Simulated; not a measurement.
# Honeycomb InP monolayer in a perpendicular field

Wanted: the out-of-plane response of the honeycomb InP monolayer. A positive field points along +c.

Program: an electronic-structure code. Level of theory: plane-wave DFT, PBE-D3(BJ), built-in PAW. Results are calculated unless marked as measured.

### 1. The starting structure

The cell holds 2 atoms: 1 P and 1 In. Cell: a = 4.250 Å, b = 4.250 Å, c = 32.000 Å, α = 90.0°, β = 90.0°, γ = 120.0°. Vacuum lies along c.

### 2. Relaxing the slab

The starting cell is a guess, so the in-plane lattice and the atoms are relaxed first, with the slab cut off from its images along the normal.

input.yaml reads:

```yaml
crystal:
  lattice:
    - [4.25, 0.0, 0.0]
    - [-2.125, 3.6806079661, 0.0]
    - [0.0, 0.0, 31.9999999995]
  atoms:
    - { symbol: P, position: [0.6666666667, 0.3333333333, 0.4921875] }
    - { symbol: In, position: [0.3333333333, 0.6666666667, 0.5078125] }
  periodic: [true, true, false]
kpoints:
  mp_grid: { grid: [12, 12, 1] }
hamiltonian:
  xc: pbe
  dispersion: d3bj
scf:
  occupations: { method: fermi_dirac, width: 0.05 }
  convergence: { dr2_threshold: 1.0e-09 }
relax:
  f_tol: 0.004
  max_steps: 90
  cell: {}
output:
  write_potential: true
  write_density: true
  volumetric_format: npy
```

Command:

```bash
$ dft run input.yaml --threads 2 --pin off --max-ram 3072MiB --backend cpu --events-out ev --progress --plain --runs-dir out
```

Numbers of over 12 decimals in the logs are rounded to 6 here.

The log of the run:

```text
Warning: relax.cell: scf.convergence.dr2_threshold = 1e-9 eV is looser than the 1.81405895691e-10 eV advised for a relaxation that steers and ends on the stress (1e-10 eV for each atom of the cell: 2, times the square of relax.cell.stress_2d_tol = 0.05 N/m over 10.5 Å (the atoms' height at the walk's start and 5 Å past either face), 4.762e-2 GPa, over a crystal's default 0.05). What an SCF threshold leaves in a stress goes as its square root, and in the free energy as the threshold itself, and one threshold admits the most on a small cell: [figures from the program's tests cut] Set scf.convergence.dr2_threshold to 1.81405895691e-10 eV or tighter. [rest of the remark cut]
Engine: dft, aarch64-unknown-linux-gnu
Pseudopotentials: kind: paw
Pseudopotential: P, paw, valence charge 5, recommended cutoff 420 eV (normal), P.paw
Pseudopotential: In, paw, valence charge 13, recommended cutoff 420 eV (normal), In.paw
Functional definition: PBE
  parameter kappa = 0.804
  parameter beta = 0.066725
  exchange = pbe_x(kappa = kappa, mu = beta*pi^2/3)
  correlation = pbe_c(beta = beta)
Crystal: 2 atoms, lattice volume = 500.563 Å³
Basis set: ecut = 420 eV, 9737 PW (Γ), exchange–correlation on 60×60×432 points (8 copies of the dense FFT grid, shifted against one another)
Bands: 13, of which v1, the nominal top of the filled ones, is band 9 counted from 1 (8 counted from 0)
Symmetry: 6 space group operations
Space group: P3m1 (ITA 156), of the structure as read, at distance tolerance 7.9e-5 Å
k-points: 19 of 144 (time reversal used)
Non-local potential: P, projectors of the file, l = 0: 2, l = 1: 2, l = 2: 2
Non-local potential: In, projectors of the file, l = 0: 2, l = 1: 2, l = 2: 2, l = 3: 2
PAW form: soft (Blöchl's): semilocal exchange-correlation on the pseudo side does not see the compensation charge
PAW one-centre angular grid: P, 110 points (default); XC on 64 Gauss nodes
PAW one-centre angular grid: In, 590 points (default); XC on 64 Gauss nodes
Initial density: superposition of atomic densities (neutral atoms: chi_scale 0, normalization atom), corrected by the library's trained network
Initial wavefunctions: pseudopotential atomic-orbital guess
Functional: x = pbe(κ = 0.804, μ = 0.219515), c = pbe(β = 0.066725)
SCF iter   1: F=—  HF=-6353.385725 eV  |F-HF|=—  |Δ(HF+E_count)|=         —  Δρ=1.43e-3  dr2=1.66e-2  ethr=1.77e-3  ⟨swp⟩=11.0  Hψ=2341  notcnv=0
preconditioner: auto → none  [insulator: Δε(μ)=0.883 eV  Ē_g=13.777 eV  σ=0.050 eV  W_gap=1.00  n_scr=14 (ndim 8)  ℏωp=7.0 eV  f_vac=0.834  D(μ)=0.00/eV (n_scr^D=0)  ε∞_Penn≈1.3]
SCF iter   2: F=—  HF=-6353.385548 eV  |F-HF|=—  |Δ(HF+E_count)|=   1.77e-4  Δρ=4.94e-4  dr2=1.50e-3  ethr=9.25e-5  ⟨swp⟩=4.1  Hψ=728  notcnv=0
SCF iter   3: F=—  HF=-6353.386548 eV  |F-HF|=—  |Δ(HF+E_count)|=   1.00e-3  Δρ=2.02e-4  dr2=3.06e-4  ethr=8.36e-6  ⟨swp⟩=3.1  Hψ=555  notcnv=0
SCF iter   4: F=—  HF=-6353.386861 eV  |F-HF|=—  |Δ(HF+E_count)|=   3.13e-4  Δρ=6.58e-5  dr2=4.68e-5  ethr=1.70e-6  ⟨swp⟩=3.3  Hψ=525  notcnv=0
SCF iter   5: F=—  HF=-6353.386889 eV  |F-HF|=—  |Δ(HF+E_count)|=   2.80e-5  Δρ=3.97e-5  dr2=5.47e-5  ethr=2.60e-7  ⟨swp⟩=2.6  Hψ=446  notcnv=0
SCF iter   6: F=—  HF=-6353.386880 eV  |F-HF|=—  |Δ(HF+E_count)|=   8.86e-6  Δρ=9.50e-6  dr2=5.01e-7  ethr=2.60e-7  ⟨swp⟩=3.2  Hψ=422  notcnv=0
SCF iter   7: F=—  HF=-6353.386842 eV  |F-HF|=—  |Δ(HF+E_count)|=   3.79e-5  Δρ=3.57e-6  dr2=5.69e-8  ethr=2.79e-9  ⟨swp⟩=3.3  Hψ=519  notcnv=0
SCF iter   8: F=—  HF=-6353.386842 eV  |F-HF|=—  |Δ(HF+E_count)|=   1.47e-8  Δρ=9.05e-7  dr2=4.57e-9  ethr=3.16e-10  ⟨swp⟩=2.4  Hψ=452  notcnv=0
SCF iter   9: F=-6353.386842 eV  HF=-6353.386842 eV  |F-HF|=2.58e-10  |Δ(HF+E_count)|=   5.08e-9  Δρ=1.20e-7  dr2=1.47e-10  ethr=5.56e-12  ⟨swp⟩=11.7  Hψ=1869  notcnv=0
SCF 1 converged in 9 iterations: F = -6353.386842 eV  dr2 = 1.47e-10
  greatest PAW one-centre occupation: 0.982 electrons in one spin orbital (limit 2), on the In atom at site 1 (counted from 0), in its partial waves of l = 2
relax step   1: F+E_penalty+E_count = -6353.38684235 eV  Δ(F+E_penalty+E_count) = +0.000e0 eV  max|allowed force component| = 5.385e-2 eV/Å  Δτ_max = 0.0000 Å  P = -0.800 N/m  Ω = 500.563 Å³  fix = [c, alpha, beta]  reactions: c +0.000 N/m  (9 SCF iters, accepted)
Crystal: 2 atoms, lattice volume = 493.725 Å³
Basis set: ecut = 420 eV, 9593 PW (Γ), exchange–correlation on 60×60×432 points (8 copies of the dense FFT grid, shifted against one another)
Initial density: handed on by an earlier stage of this run
Initial wavefunctions: those handed on with the density
iter 1 solved again at ethr=6.73e-6 eV; its pass at ethr=3.10e-3 eV (dr2=1.21e-3 eV) is discarded
SCF iter   1: F=—  HF=-6353.394902 eV  |F-HF|=—  |Δ(HF+E_count)|=         —  Δρ=3.24e-4  dr2=1.35e-3  ethr=6.73e-6  ⟨swp⟩=3.4  Hψ=2212  notcnv=0
preconditioner: auto → none  [insulator: Δε(μ)=1.058 eV  Ē_g=13.834 eV  σ=0.050 eV  W_gap=1.00  n_scr=16 (ndim 8)  ℏωp=7.1 eV  f_vac=0.831  D(μ)=0.00/eV (n_scr^D=0)  ε∞_Penn≈1.3]
SCF iter   2: F=—  HF=-6353.394708 eV  |F-HF|=—  |Δ(HF+E_count)|=   1.93e-4  Δρ=2.13e-4  dr2=9.98e-4  ethr=6.73e-6  ⟨swp⟩=3.0  Hψ=457  notcnv=0
SCF iter   3: F=—  HF=-6353.394549 eV  |F-HF|=—  |Δ(HF+E_count)|=   1.59e-4  Δρ=8.56e-5  dr2=1.47e-4  ethr=5.54e-6  ⟨swp⟩=3.2  Hψ=433  notcnv=0
SCF iter   4: F=—  HF=-6353.394524 eV  |F-HF|=—  |Δ(HF+E_count)|=   2.49e-5  Δρ=4.01e-5  dr2=7.40e-6  ethr=8.17e-7  ⟨swp⟩=2.8  Hψ=420  notcnv=0
SCF iter   5: F=—  HF=-6353.394534 eV  |F-HF|=—  |Δ(HF+E_count)|=   9.59e-6  Δρ=1.06e-5  dr2=4.27e-7  ethr=4.11e-8  ⟨swp⟩=2.6  Hψ=403  notcnv=0
SCF iter   6: F=—  HF=-6353.394488 eV  |F-HF|=—  |Δ(HF+E_count)|=   4.56e-5  Δρ=1.81e-6  dr2=1.17e-8  ethr=2.37e-9  ⟨swp⟩=2.6  Hψ=430  notcnv=0
SCF iter   7: F=-6353.394488 eV  HF=-6353.394488 eV  |F-HF|=4.45e-10  |Δ(HF+E_count)|=   1.72e-8  Δρ=3.33e-7  dr2=4.71e-10  ethr=5.56e-12  ⟨swp⟩=9.7  Hψ=2108  notcnv=0
SCF 2 converged in 7 iterations: F = -6353.394488 eV  dr2 = 4.71e-10
relax step   2: F+E_penalty+E_count = -6353.39448839 eV  Δ(F+E_penalty+E_count) = -7.646e-3 eV  max|allowed force component| = 1.730e-2 eV/Å  Δτ_max = 0.0005 Å  P = -0.309 N/m  Ω = 493.725 Å³  energy of the carried Pulay correction = +1.615e-4 eV  fix = [c, alpha, beta]  reactions: c -0.000 N/m  (7 SCF iters, accepted)
Crystal: 2 atoms, lattice volume = 489.379 Å³
Basis set: ecut = 420 eV, 9437 PW (Γ), exchange–correlation on 60×60×432 points (8 copies of the dense FFT grid, shifted against one another)
iter 1 solved again at ethr=2.75e-6 eV; its pass at ethr=3.10e-3 eV (dr2=4.94e-4 eV) is discarded
SCF iter   1: F=—  HF=-6353.396014 eV  |F-HF|=—  |Δ(HF+E_count)|=         —  Δρ=2.06e-4  dr2=5.60e-4  ethr=2.75e-6  ⟨swp⟩=3.3  Hψ=2224  notcnv=0
preconditioner: auto → none  [insulator: Δε(μ)=1.138 eV  Ē_g=13.859 eV  σ=0.050 eV  W_gap=1.00  n_scr=16 (ndim 8)  ℏωp=7.1 eV  f_vac=0.831  D(μ)=0.00/eV (n_scr^D=0)  ε∞_Penn≈1.3]
SCF iter   2: F=—  HF=-6353.395943 eV  |F-HF|=—  |Δ(HF+E_count)|=   7.11e-5  Δρ=1.44e-4  dr2=4.58e-4  ethr=2.75e-6  ⟨swp⟩=3.1  Hψ=459  notcnv=0
SCF iter   3: F=—  HF=-6353.395870 eV  |F-HF|=—  |Δ(HF+E_count)|=   7.32e-5  Δρ=5.56e-5  dr2=6.17e-5  ethr=2.55e-6  ⟨swp⟩=3.1  Hψ=412  notcnv=0
SCF iter   4: F=—  HF=-6353.395861 eV  |F-HF|=—  |Δ(HF+E_count)|=   8.63e-6  Δρ=2.59e-5  dr2=3.16e-6  ethr=3.43e-7  ⟨swp⟩=2.8  Hψ=437  notcnv=0
SCF iter   5: F=—  HF=-6353.395861 eV  |F-HF|=—  |Δ(HF+E_count)|=   3.60e-7  Δρ=6.62e-6  dr2=1.42e-7  ethr=1.76e-8  ⟨swp⟩=2.7  Hψ=428  notcnv=0
SCF iter   6: F=—  HF=-6353.395819 eV  |F-HF|=—  |Δ(HF+E_count)|=   4.21e-5  Δρ=1.20e-6  dr2=5.48e-9  ethr=7.86e-10  ⟨swp⟩=2.7  Hψ=458  notcnv=0
SCF iter   7: F=-6353.395819 eV  HF=-6353.395819 eV  |F-HF|=2.40e-10  |Δ(HF+E_count)|=   6.72e-9  Δρ=1.83e-7  dr2=1.53e-10  ethr=5.56e-12  ⟨swp⟩=11.4  Hψ=1878  notcnv=0
SCF 3 converged in 7 iterations: F = -6353.395819 eV  dr2 = 1.53e-10
relax step   3: F+E_penalty+E_count = -6353.39581891 eV  Δ(F+E_penalty+E_count) = -1.331e-3 eV  max|allowed force component| = 4.123e-3 eV/Å  Δτ_max = 0.0012 Å  P = +0.019 N/m  Ω = 489.379 Å³  energy of the carried Pulay correction = +2.653e-4 eV  fix = [c, alpha, beta]  reactions: c +0.000 N/m  (7 SCF iters, accepted)
[...]
relax step   4: F+E_penalty+E_count = -6353.39582180 eV  Δ(F+E_penalty+E_count) = -2.889e-6 eV  max|allowed force component| = 2.180e-4 eV/Å  Δτ_max = 0.0009 Å  P = -0.000 N/m  Ω = 489.560 Å³  energy of the carried Pulay correction = +2.609e-4 eV  fix = [c, alpha, beta]  reactions: c -0.000 N/m  (7 SCF iters, accepted)
Initial wavefunctions: pseudopotential atomic-orbital guess (no wavefunctions were taken with the density)
iter 1 solved again at ethr=5.16e-7 eV; its pass at ethr=3.10e-3 eV (dr2=9.28e-5 eV) is discarded
SCF iter   1: F=—  HF=-6353.395600 eV  |F-HF|=—  |Δ(HF+E_count)|=         —  Δρ=1.17e-5  dr2=1.18e-7  ethr=5.16e-7  ⟨swp⟩=4.9  Hψ=3399  notcnv=0
eigensolver tolerance schedule: the retry pair's looser diagonalisation over-reported the residual by 788.72 of it (diagonalisation noise at 0.15 of the residual, at the tolerance the schedule requests for it); recorded, not acted on — ethr = c·dr2/N_el stays at c = 1.0e-1
preconditioner: auto → none  [insulator: Δε(μ)=1.139 eV  Ē_g=13.850 eV  σ=0.050 eV  W_gap=1.00  n_scr=16 (ndim 8)  ℏωp=7.1 eV  f_vac=0.832  D(μ)=0.00/eV (n_scr^D=0)  ε∞_Penn≈1.3]
SCF iter   2: F=—  HF=-6353.395559 eV  |F-HF|=—  |Δ(HF+E_count)|=   4.04e-5  Δρ=5.25e-6  dr2=2.39e-8  ethr=6.53e-10  ⟨swp⟩=3.6  Hψ=628  notcnv=0
SCF iter   3: F=—  HF=-6353.395559 eV  |F-HF|=—  |Δ(HF+E_count)|=   3.93e-8  Δρ=1.37e-6  dr2=7.33e-9  ethr=1.33e-10  ⟨swp⟩=3.1  Hψ=460  notcnv=0
SCF iter   4: F=—  HF=-6353.395560 eV  |F-HF|=—  |Δ(HF+E_count)|=   2.99e-9  Δρ=6.52e-7  dr2=1.19e-8  ethr=4.07e-11  ⟨swp⟩=2.6  Hψ=454  notcnv=0
SCF iter   5: F=-6353.395559 eV  HF=-6353.395560 eV  |F-HF|=2.07e-10  |Δ(HF+E_count)|=   1.90e-9  Δρ=1.97e-7  dr2=3.41e-10  ethr=5.56e-12  ⟨swp⟩=13.2  Hψ=2300  notcnv=0
SCF 5 converged in 5 iterations: F = -6353.395559 eV  dr2 = 3.41e-10
relax step   5: F+E_penalty+E_count = -6353.39555950 eV  Δ(F+E_penalty+E_count) = +2.623e-4 eV  max|allowed force component| = 2.805e-4 eV/Å  Δτ_max = 0.0000 Å  P = -0.001 N/m  Ω = 489.560 Å³  fix = [c, alpha, beta]  reactions: c -0.000 N/m  stress off target by 7.36e-4 N/m on what of the cell is left free  SCF on the basis re-selected at this cell (its energy is not comparable with the rows above)  (5 SCF iters)
basis re-selected at this cell: Δ(F+E_penalty+E_count) = +2.623e-4 eV, ΔP = -0.000 N/m vs the last step (what re-selecting the basis moved, of the pressure what is left beyond the Pulay correction that the steps carried, after the strain that the cell walked since its last selection, with what the two solves' SCF thresholds leave and, on support functions, any second-order correction that the steps lacked; it is no m [...]
SCF converged after 5 iterations
Free energy (F): -6353.395559 eV
Harris-Foulkes:  -6353.395560 eV  (|F-HF|=2.07e-10)
Internal energy: -6353.395559 eV  (E = F + TS)
E sigma→0 (E₀):  -6353.395559 eV
Entropy (-TS):   -0.000000 eV (-0.000 meV/atom)
Fermi energy:    -4.551682 eV
--- Per-component energies (eV) ---
  E_band       = -263.139805
  E_kinetic    = 310.911712
  E_local      = -15394.084807  (includes V_loc(G=0)·N_el)
  E_nonlocal   = 401.020408
  E_hartree    = 7443.862036
  E_xc         = -275.387271
  E_vxc        = -158.056686  (∫ρ·V_xc dr)
  E_paw        = -4724.113547  (= ΣΔE_a)
  E_vpaw       = -310.654458  (= ΣTr[D̂ρ^β])
  E_aug_tail   = 0.000029  (compensation charges beyond the density's cutoff)
  E_ewald      = 5884.654652
  E_disp       = -0.258771  (pairwise vdW)
  E_smearing   = -0.000000  (= −TS)
  E_closure    = 0.000000  (closes the sum)
  Σ components = -6353.395559   (vs F -6353.395559, Δ=0.00e0)
--- Forces (eV/Å), atoms counted from 1 ---
  atom   1  P      0.00000000     0.00000000    -0.00028319
  atom   2  In    -0.00000000    -0.00000000     0.00027782
  max |Σ_I F_I| component: 5.37e-6 eV/Å
--- 2D stress c σ (N/m, compression-positive) ---
       -0.000736      -0.000000      -0.000000
       -0.000000      -0.000736       0.000000
       -0.000000       0.000000      -0.000000
  P = ½ c Tr σ = -0.0007 N/m
--- Band table (eV; the first three rows and the last of 19) ---
  k-point 0: bands = [... 5 lower, -15.2429, -7.1270, -5.3322, -5.3322, -4.0173, -1.6233, -0.3565, -0.1661]
  k-point 1: bands = [... 5 lower, -15.1836, -7.1401, -5.9342, -5.4511, -3.4639, -1.5465, -0.3136, -0.2607]
  k-point 2: bands = [... 5 lower, -15.0094, -7.5257, -6.4536, -5.7417, -2.8514, -1.4434, -0.3273, -0.0333]
  k-point 18: bands = [... 5 lower, -13.7000, -10.3000, -8.0191, -5.1565, -3.0083, 0.2588, 0.3353, 1.6384]
  the weakly bound empty levels are not read free of the cell's end (no_gap_told)
--- Relaxed structure (4 steps of the walk, 4 accepted, 1 SCFs on fresh bases) ---
  F+E_penalty+E_count = -6353.39555950 eV   max|allowed force component| = 2.805e-4 eV/Å   (the final SCF, on the basis selected at the relaxed cell)
  cell:  # Å, volume = 489.5604 Å³
    - [4.203033, 0.0, 0]
    - [-2.101517, 3.639934, 0]
    - [0, 0, 31.9999999995]
  atoms:
    - { symbol: P, position: [0.666667, 0.333333, 0.492138] }
    - { symbol: In, position: [0.333333, 0.666667, 0.507862] }
```

Wall time 33 s (2 threads of Arm Neoverse V2, shared host); peak memory 0.62 GiB.

Relaxation path:

```
step  energy less that of the first step (eV)  largest force component (eV/Å)  volume (Å³)
   1                                   0.0000                          0.0538       500.56
   2                                  -0.0076                          0.0173       493.72
   3                                  -0.0090                          0.0041       489.38
   4                                  -0.0090                          0.0002       489.56
  5*                                  -0.0087                          0.0003       489.56
```

Relaxation steps marked * repeat the geometry before them on a plane-wave basis chosen anew for their cell, so energy and pressure can jump there.

The run keeps the 6 symmetry operations that it works with, so distortions that break them were not tested.

```
cell as run  before  after  change
      a (Å)   4.250  4.203  -1.1 %
      b (Å)   4.250  4.203  -1.1 %
```

The relaxed structure:

```xyz
2
Lattice="4.2030 0.0000 0.0000 -2.1015 3.6399 0.0000 0.0000 0.0000 32.0000" Properties=species:S:1:pos:R:3
P     2.1015    1.2133   15.7484
In    0.0000    2.4266   16.2516
```

The lattice constant a goes from 4.250 to 4.203 Å.

(Part 1 of 3 ends here.)

[Logs are printed without paths, hosts, clocks, repeated set-up lines and the standing remarks that a program may print on its own settings, such as how far it seeks lower states.]

[Hosts, paths, dates, database ids (printed as entryN), source tags and the programs' standing remarks are cut or masked in the printed files.]

[Maps of the electrostatic potential energy from the program leave out the sawtooth potential of an applied field or a dipole correction, so their vacuum need not be flat; planar profiles and work functions include it.]
